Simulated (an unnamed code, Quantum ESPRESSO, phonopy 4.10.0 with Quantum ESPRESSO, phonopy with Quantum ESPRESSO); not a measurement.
# LiY (Pm-3m): converging finite-displacement phonons

Aim: how the phonons of LiY (Pm-3m) from displaced cells move with one setting.

Program: Quantum ESPRESSO 7.5. Level of theory: DFT PBEsol, plane waves, GBRV ultrasoft pseudopotentials (first level). Results are calculated unless marked as measured.

This is a report of a sequence of runs, with most program output left out.

The structure was built from a prototype and need not be the compound's stable phase.

## Step 1: Starting point

It takes space group Pm-3m (No. 221, cubic). The conventional cell has a = 3.716 Å, b = 3.716 Å, c = 3.716 Å, α = 90.00°, β = 90.00°, γ = 90.00°. Nearest to Li lie 8 Y at 3.22 Å. Nearest to Y lie 8 Li at 3.22 Å. Farther neighbours are not listed.

Coordinates:

```cif
data_structure
_symmetry_space_group_name_H-M 'Pm-3m'
_symmetry_Int_Tables_number 221
_cell_length_a 3.7157
_cell_length_b 3.7157
_cell_length_c 3.7157
_cell_angle_alpha 90.000
_cell_angle_beta 90.000
_cell_angle_gamma 90.000
_cell_volume 51.30
loop_
_atom_site_label
_atom_site_type_symbol
_atom_site_symmetry_multiplicity
_atom_site_Wyckoff_symbol
_atom_site_fract_x
_atom_site_fract_y
_atom_site_fract_z
_atom_site_occupancy
Li1 Li 1 a 0.00000 0.00000 0.00000 1
Y1 Y 1 b 0.50000 0.50000 0.50000 1
```

## Step 2: A first look

A cheap run with smearing and empty bands tells whether the crystal has a gap, which sets the smearing width and the k meshes later on.

This step: DFT PBEsol, scalar-relativistic, plane waves, PAW; PAW set soft_1 (unnamed code).

input.yaml

```yaml
crystal:
  lattice:
    - [3.71568699, 0.0, 0.0]
    - [0.0, 3.71568699, 0.0]
    - [0.0, 0.0, 3.71568699]
  atoms:
    - { symbol: Li, position: [0.0, 0.0, 0.0] }
    - { symbol: "Y", position: [0.5, 0.5, 0.5] }
kpoints:
  mp_grid: { grid: [6, 6, 6] }
hamiltonian:
  xc: pbesol
  pseudopotentials: { kind: paw, paw: { folder: soft_1 }, xc_functional: pbe }
scf:
  occupations: { method: gaussian, width: 0.1 }
output:
  forces: true
  stress: true
  eigenvalues: true
```

Started as:

```sh
$ dft run input.yaml --threads 4 --pin off --max-ram 9216MiB --backend cpu --events-out ev --progress --plain --runs-dir out
```

It took 0.45 s on 4 threads of Arm Neoverse V1, shared host; peak memory 0.28 GiB.

Numbers from this step:

| Item | Value |
| --- | --- |
| pressure | -0.8705 GPa |
| volume per atom | 25.65 Å³ |
| gap on the k-mesh | 0 eV |

No gap opens on this mesh, so smearing is kept; the start stands at -0.87 GPa.

## Step 3: Relaxing the cell, Quantum ESPRESSO PBEsol

A level has its own equilibrium cell, which is sought here. Plane waves with GBRV ultrasoft potentials: the basis doesn't move with the atoms and converges with the cutoff.

This step: DFT PBEsol, plane waves, GBRV ultrasoft pseudopotentials (Quantum ESPRESSO 7.5).

relax.py

```python
import os
import numpy as np
from ase.io import read, write
from ase.calculators.espresso import Espresso, EspressoProfile
from ase.constraints import FixSymmetry
from ase.optimize import BFGS
from ase.filters import FrechetCellFilter

def calculator(label):
    return Espresso(profile=EspressoProfile(command='mpirun -n 4 pw.x -nk 4', pseudo_dir=os.path.abspath('pseudo')), directory=label,
                    pseudopotentials={'Li': 'Li.upf', 'Y': 'Y.upf'}, kpts=(12, 12, 12),
                    input_data=dict(ecutwfc=61.0, ecutrho=366.0, occupations='smearing', smearing='fd', degauss=0.00735, conv_thr=1e-10,
                                    mixing_beta=0.7, electron_maxstep=200, tprnfor=True, tstress=True, disk_io='none'))

atoms = read('POSCAR')
atoms.set_constraint(FixSymmetry(atoms, symprec=1e-3))
atoms.calc = calculator('relax')
opt = BFGS(FrechetCellFilter(atoms), trajectory='relax.traj')
if not opt.run(fmax=0.002, steps=80):
    raise RuntimeError('relaxation not converged')
print('cell', atoms.cell.cellpar().round(4), 'volume per atom', round(atoms.get_volume() / len(atoms), 4))
```

POSCAR

```
Li Y 
 1.0000000000000000
     3.7156869900000000    0.0000000000000000    0.0000000000000000
     0.0000000000000000    3.7156869900000000    0.0000000000000000
     0.0000000000000000    0.0000000000000000    3.7156869900000000
 Li  Y  
   1   1
Direct
  0.0000000000000000  0.0000000000000000  0.0000000000000000
  0.5000000000000000  0.5000000000000000  0.5000000000000000
```

Started as:

```sh
$ python relax.py
```

Relaxation path:

| step | energy less that of the first step (eV) | volume (Å³) |
| --- | --- | --- |
| 1 | 0.0000 | 51.30 |
| 2 | -0.0007 | 51.15 |
| 3 | -0.0034 | 49.90 |
| 4 | -0.0034 | 49.92 |

| conventional cell, symmetrised | before | after | change |
| --- | --- | --- | --- |
| a (Å) | 3.716 | 3.682 | -0.9 % |
| b (Å) | 3.716 | 3.682 | -0.9 % |
| c (Å) | 3.716 | 3.682 | -0.9 % |
| volume (Å³/atom) | 25.65 | 24.96 | -2.7 % |

Final coordinates:

```
Li Y
1.0
     3.68212    0.00000    0.00000
     0.00000    3.68212    0.00000
     0.00000    0.00000    3.68212
Li Y
1 1
Cartesian
  0.0000 0.0000 0.0000
  1.8411 1.8411 1.8411
```

Numbers from this step:

* volume per atom: 24.96 Å³

The cutoff is raised for this step, since the stress converges more slowly than the forces and a low one would shrink the cell.

## Step 4: Forces on displaced atoms, k mesh 16×16×16

At the zone centre all cells move alike, so single atoms of the unit cell are moved, by 0.02 Å along the few directions that symmetry leaves unlike.

forces.py

```python
import os
import numpy as np
from ase.io import read, write
from ase.calculators.espresso import Espresso, EspressoProfile
from glob import glob

def calculator(label):
    return Espresso(profile=EspressoProfile(command='mpirun -n 4 pw.x -nk 4', pseudo_dir=os.path.abspath('pseudo')), directory=label,
                    pseudopotentials={'Li': 'Li.upf', 'Y': 'Y.upf'}, kpts=(16, 16, 16),
                    input_data=dict(ecutwfc=45.0, ecutrho=270.0, occupations='smearing', smearing='fd', degauss=0.00735, conv_thr=1e-10,
                                    mixing_beta=0.7, electron_maxstep=200, tprnfor=True, tstress=False, disk_io='none'))

forces = []
for name in sorted(glob('POSCAR-*')):
    atoms = read(name, format='vasp')
    atoms.calc = calculator(name.replace('POSCAR', 'disp'))
    forces.append(atoms.get_forces())
    print(name, 'energy', round(atoms.get_potential_energy(), 6), 'eV  largest force', round(float(abs(forces[-1]).max()), 5), 'eV/A', flush=True)
np.save('forces.npy', np.array(forces))
```

POSCAR

```
Li Y 
 1.0000000000000000
     3.6821204000000001    0.0000000000000000    0.0000000000000000
     0.0000000000000000    3.6821204000000001    0.0000000000000000
     0.0000000000000000    0.0000000000000000    3.6821204000000001
 Li  Y  
   1   1
Direct
  0.0000000000000000  0.0000000000000000  0.0000000000000000
  0.5000000000000000  0.5000000000000000  0.5000000000000000
```

displace.py

```python
import phonopy
from phonopy.interface.calculator import read_crystal_structure, write_supercells_with_displacements

cell, info = read_crystal_structure('POSCAR', interface_mode='vasp')
ph = phonopy.Phonopy(cell, supercell_matrix=[1, 1, 1], primitive_matrix='P')
ph.generate_displacements(distance=0.02)
write_supercells_with_displacements('vasp', ph.supercell, ph.supercells_with_displacements)
ph.save('phonopy_disp.yaml')
print(len(ph.supercells_with_displacements), 'displaced supercells of', len(ph.supercell), 'atoms')
```

Started as:

```sh
$ python displace.py
$ python forces.py
```

The largest force component is 0.051 eV/Å. The forces are taken at 45 Ry, well under the cutoff of the relaxation, so they carry a larger basis error.

## Step 5: From forces to phonons, k mesh 16×16×16

Forces over shifts give the constants, symmetry fills in the rest, and the drift of the forces is removed so that the acoustic modes vanish at Γ.

phonons.py

```python
import numpy as np
import phonopy

ph = phonopy.load('phonopy_disp.yaml', produce_fc=False, is_nac=False)
f = np.load('forces.npy')
ph.forces = f - f.mean(axis=1, keepdims=True)
ph.produce_force_constants()
ph.symmetrize_force_constants()
ph.run_qpoints([[0, 0, 0]])
print('THz', np.round(ph.qpoints.frequencies[0], 3))
ph.set_irreps([0, 0, 0], degeneracy_tolerance=0.05)
ph.show_irreps()
```

Started as:

```sh
$ python phonons.py
```

Worked out from the results:

```
highest optical zone-centre mode (no LO-TO term) : 329.7 cm⁻¹
lowest optical zone-centre mode                  : 329.7 cm⁻¹
```

No LO-TO term; unit eigenvectors of the mass-weighted matrix. The modes at Γ (shares of kinetic energy by element, %):

| mode | frequency (cm⁻¹) | symmetry | Li % | Y % |
| --- | --- | --- | --- | --- |
| 1 | 0.0 | T1u | 7 | 93 |
| 2 | 0.0 | T1u | 7 | 93 |
| 3 | 0.0 | T1u | 7 | 93 |
| 4 | 329.7 | T1u | 93 | 7 |
| 5 | 329.7 | T1u | 93 | 7 |
| 6 | 329.7 | T1u | 93 | 7 |

Displacements in mode 4 (329.7 cm⁻¹), the largest set to 1:
```
Li1  0.00  0.00  1.00
Y2   0.00  0.00 -0.08
```

The lowest optical mode at Γ lies at 330 cm⁻¹.

## Step 6: Forces on displaced atoms, k mesh 4×4×4

Forces are sums over the zone, so the k mesh is scanned at a fixed cell.

forces.py: that of step 4 with these lines changed.

```diff
@@ -8,3 +8,3 @@
     return Espresso(profile=EspressoProfile(command='mpirun -n 4 pw.x -nk 4', pseudo_dir=os.path.abspath('pseudo')), directory=label,
-                    pseudopotentials={'Li': 'Li.upf', 'Y': 'Y.upf'}, kpts=(16, 16, 16),
+                    pseudopotentials={'Li': 'Li.upf', 'Y': 'Y.upf'}, kpts=(4, 4, 4),
                     input_data=dict(ecutwfc=45.0, ecutrho=270.0, occupations='smearing', smearing='fd', degauss=0.00735, conv_thr=1e-10,
```

POSCAR is that of step 4.

displace.py is that of step 4.

Started as:

```sh
$ python displace.py
$ python forces.py
```

The largest force component is 0.049 eV/Å.

## Step 7: Force constants by phonopy, k mesh 4×4×4

phonons.py is that of step 5.

Started as:

```sh
$ python phonons.py
```

The highest optical mode goes from 330 cm⁻¹ in the first run to 323 cm⁻¹ in the same cell.

## Step 8: Side by side: Quantum ESPRESSO PBEsol GBRV ultrasoft 45 (own cell), k 16x16x16 and Quantum ESPRESSO PBEsol GBRV ultrasoft 45, k 4x4x4

Both runs label their modes, so like is set beside like.

Worked out from the results:

- root-mean-square difference: 6.55 cm⁻¹
- largest difference: 6.55 cm⁻¹

Optical modes, paired by symmetry label. Frequencies side by side, by row:

| q (reciprocal lattice) | mode | Quantum ESPRESSO PBEsol GBRV ultrasoft 45 (own cell), k 16x16x16 (cm⁻¹) | Quantum ESPRESSO PBEsol GBRV ultrasoft 45, k 4x4x4 (cm⁻¹) |
| --- | --- | --- | --- |
| 0 0 0 | 4 | 329.7 | 323.2 |
| 0 0 0 | 5 | 329.7 | 323.2 |
| 0 0 0 | 6 | 329.7 | 323.2 |

The largest difference on the solved modes is 6.5 cm⁻¹, 2.0 % of the first level's highest frequency, on a mode that goes from 330 to 323 cm⁻¹.

## Step 9: Displaced cells, k mesh 6×6×6

forces.py: that of step 6 with these lines changed.

```diff
@@ -8,3 +8,3 @@
     return Espresso(profile=EspressoProfile(command='mpirun -n 4 pw.x -nk 4', pseudo_dir=os.path.abspath('pseudo')), directory=label,
-                    pseudopotentials={'Li': 'Li.upf', 'Y': 'Y.upf'}, kpts=(4, 4, 4),
+                    pseudopotentials={'Li': 'Li.upf', 'Y': 'Y.upf'}, kpts=(6, 6, 6),
                     input_data=dict(ecutwfc=45.0, ecutrho=270.0, occupations='smearing', smearing='fd', degauss=0.00735, conv_thr=1e-10,
```

POSCAR is that of step 6.

displace.py is that of step 6.

Started as:

```sh
$ python displace.py
$ python forces.py
```

The largest force component is 0.051 eV/Å.

## Step 10: From forces to phonons, k mesh 6×6×6

phonons.py is that of step 7.

Started as:

```sh
$ python phonons.py
```

The highest optical mode goes from 329.7 cm⁻¹ in the first run to 328.8 cm⁻¹ in the same cell.

## Step 11: Side by side: Quantum ESPRESSO PBEsol GBRV ultrasoft 45 (own cell), k 16x16x16 and Quantum ESPRESSO PBEsol GBRV ultrasoft 45, k 6x6x6

Modes are paired by rank here, not by symmetry.

Worked out from the results:

* root-mean-square difference: 0.88 cm⁻¹
* largest difference: 0.88 cm⁻¹

Mode numbers are those of the first run; the acoustic modes at Γ are left out. Frequencies side by side, by row:

| q (reciprocal lattice) | mode | Quantum ESPRESSO PBEsol GBRV ultrasoft 45 (own cell), k 16x16x16 (cm⁻¹) | Quantum ESPRESSO PBEsol GBRV ultrasoft 45, k 6x6x6 (cm⁻¹) |
| --- | --- | --- | --- |
| 0 0 0 | 4 | 329.7 | 328.8 |
| 0 0 0 | 5 | 329.7 | 328.8 |
| 0 0 0 | 6 | 329.7 | 328.8 |

The largest difference on the solved modes is 0.88 cm⁻¹, 0.27 % of the first level's highest frequency.

## Step 12: Forces on displaced atoms, k mesh 9×9×9

forces.py: that of step 9 with these lines changed.

```diff
@@ -8,3 +8,3 @@
     return Espresso(profile=EspressoProfile(command='mpirun -n 4 pw.x -nk 4', pseudo_dir=os.path.abspath('pseudo')), directory=label,
-                    pseudopotentials={'Li': 'Li.upf', 'Y': 'Y.upf'}, kpts=(6, 6, 6),
+                    pseudopotentials={'Li': 'Li.upf', 'Y': 'Y.upf'}, kpts=(9, 9, 9),
                     input_data=dict(ecutwfc=45.0, ecutrho=270.0, occupations='smearing', smearing='fd', degauss=0.00735, conv_thr=1e-10,
```

POSCAR is that of step 9.

displace.py is that of step 9.

Started as:

```sh
$ python displace.py
$ python forces.py
```

The largest force component is 0.051 eV/Å.

## Step 13: From forces to phonons, k mesh 9×9×9

phonons.py is that of step 10.

Started as:

```sh
$ python phonons.py
```

The highest optical mode goes from 329.7 cm⁻¹ in the first run to 329.5 cm⁻¹ in the same cell.

## Step 14: Side by side: Quantum ESPRESSO PBEsol GBRV ultrasoft 45 (own cell), k 16x16x16 and Quantum ESPRESSO PBEsol GBRV ultrasoft 45, k 9x9x9

Worked out from the results:

| Property | Result |
| --- | --- |
| root-mean-square difference | 0.19 cm⁻¹ |
| largest difference | 0.19 cm⁻¹ |

Mode numbers are those of the first run; the acoustic modes at Γ are left out. Frequencies side by side, by row:

| q (reciprocal lattice) | mode | Quantum ESPRESSO PBEsol GBRV ultrasoft 45 (own cell), k 16x16x16 (cm⁻¹) | Quantum ESPRESSO PBEsol GBRV ultrasoft 45, k 9x9x9 (cm⁻¹) |
| --- | --- | --- | --- |
| 0 0 0 | 4 | 329.7 | 329.5 |
| 0 0 0 | 5 | 329.7 | 329.5 |
| 0 0 0 | 6 | 329.7 | 329.5 |

The largest difference on the solved modes is 0.19 cm⁻¹, 0.058 % of the first level's highest frequency.

## Step 15: Displaced cells, k mesh 12×12×12

forces.py: that of step 12 with these lines changed.

```diff
@@ -8,3 +8,3 @@
     return Espresso(profile=EspressoProfile(command='mpirun -n 4 pw.x -nk 4', pseudo_dir=os.path.abspath('pseudo')), directory=label,
-                    pseudopotentials={'Li': 'Li.upf', 'Y': 'Y.upf'}, kpts=(9, 9, 9),
+                    pseudopotentials={'Li': 'Li.upf', 'Y': 'Y.upf'}, kpts=(12, 12, 12),
                     input_data=dict(ecutwfc=45.0, ecutrho=270.0, occupations='smearing', smearing='fd', degauss=0.00735, conv_thr=1e-10,
```

POSCAR is that of step 12.

displace.py is that of step 12.

Started as:

```sh
$ python displace.py
$ python forces.py
```

The largest force component is 0.052 eV/Å.

## Step 16: Force constants by phonopy, k mesh 12×12×12

phonons.py is that of step 13.

Started as:

```sh
$ python phonons.py
```

The highest optical mode goes from 329.7 cm⁻¹ in the first run to 329.9 cm⁻¹ in the same cell.

## Step 17: The two compared: Quantum ESPRESSO PBEsol GBRV ultrasoft 45 (own cell), k 16x16x16 and Quantum ESPRESSO PBEsol GBRV ultrasoft 45, k 12x12x12

Worked out from the results:

| Item | Value |
| --- | --- |
| root-mean-square difference | 0.18 cm⁻¹ |
| largest difference | 0.18 cm⁻¹ |

Mode numbers are those of the first run; the acoustic modes at Γ are left out. Frequencies side by side, by row:

| q (reciprocal lattice) | mode | Quantum ESPRESSO PBEsol GBRV ultrasoft 45 (own cell), k 16x16x16 (cm⁻¹) | Quantum ESPRESSO PBEsol GBRV ultrasoft 45, k 12x12x12 (cm⁻¹) |
| --- | --- | --- | --- |
| 0 0 0 | 4 | 329.7 | 329.9 |
| 0 0 0 | 5 | 329.7 | 329.9 |
| 0 0 0 | 6 | 329.7 | 329.9 |

The largest difference on the solved modes is 0.18 cm⁻¹, 0.055 % of the first level's highest frequency.

## Step 18: All levels side by side

Results are set side by side.

Optical modes at the zone centre, no LO-TO term. Levels:

| level | volume (Å³/atom) | highest (cm⁻¹) | median (cm⁻¹) | lowest optical (cm⁻¹) | imaginary modes |
| --- | --- | --- | --- | --- | --- |
| Quantum ESPRESSO PBEsol GBRV ultrasoft 45 (own cell), k 16x16x16 | 24.96 | 329.7 | 329.7 | 329.7 | 0 |
| Quantum ESPRESSO PBEsol GBRV ultrasoft 45, k 4x4x4 | 24.96 | 323.2 | 323.2 | 323.2 | 0 |
| Quantum ESPRESSO PBEsol GBRV ultrasoft 45, k 6x6x6 | 24.96 | 328.8 | 328.8 | 328.8 | 0 |
| Quantum ESPRESSO PBEsol GBRV ultrasoft 45, k 9x9x9 | 24.96 | 329.5 | 329.5 | 329.5 | 0 |
| Quantum ESPRESSO PBEsol GBRV ultrasoft 45, k 12x12x12 | 24.96 | 329.9 | 329.9 | 329.9 | 0 |

The highest mode spans 323.2 to 329.9 cm⁻¹ over the rows.

## Step 19: Outcome

```json
{
  "space group after relaxation": "Pm-3m",
  "highest and lowest optical mode, Quantum ESPRESSO PBEsol GBRV ultrasoft 45 (own cell), k 16x16x16": "330 and 330 cm⁻¹",
  "highest and lowest optical mode, Quantum ESPRESSO PBEsol GBRV ultrasoft 45, k 4x4x4": "323 and 323 cm⁻¹",
  "highest and lowest optical mode, Quantum ESPRESSO PBEsol GBRV ultrasoft 45, k 6x6x6": "329 and 329 cm⁻¹",
  "highest and lowest optical mode, Quantum ESPRESSO PBEsol GBRV ultrasoft 45, k 9x9x9": "330 and 330 cm⁻¹",
  "highest and lowest optical mode, Quantum ESPRESSO PBEsol GBRV ultrasoft 45, k 12x12x12": "330 and 330 cm⁻¹",
  "highest optical zone-centre mode (no LO-TO term) (first level)": "329.7 cm⁻¹"
}
```

Of the settings tried, k 6x6x6, k 9x9x9 and k 12x12x12 hold all modes within 3 cm⁻¹ of the first run, whose highest mode lies at 330 cm⁻¹. With Quantum ESPRESSO PBEsol the optical modes of LiY at the zone centre lie at 330 cm⁻¹, so it is stable at Γ. No row of the table has an imaginary mode at the zone centre; other wavevectors were not solved. Against the first run, k 12x12x12 comes nearest (0.2 cm⁻¹ at most) and k 4x4x4 is farthest (6.5 cm⁻¹). The first run is the reference of this series, not a converged limit; all members share its relaxed cell. These are harmonic frequencies at zero temperature: anharmonic shifts and linewidths and thermal expansion are left out. In a metal the frequencies hang on the k mesh and the smearing, most of all near Kohn anomalies. The unnamed code's run uses PAW files made for PBE under another functional. The structure is a hypothetical one, built on a prototype.

[Host names and launcher messages were left out of these logs when they were recorded.]

[Logs are printed without paths, hosts, clocks, repeated set-up lines and the standing remarks that a program may print on its own settings, such as how far it seeks lower states.]

[Hosts, paths, dates, database ids (printed as entryN), source tags and the programs' standing remarks are cut or masked in the printed files.]
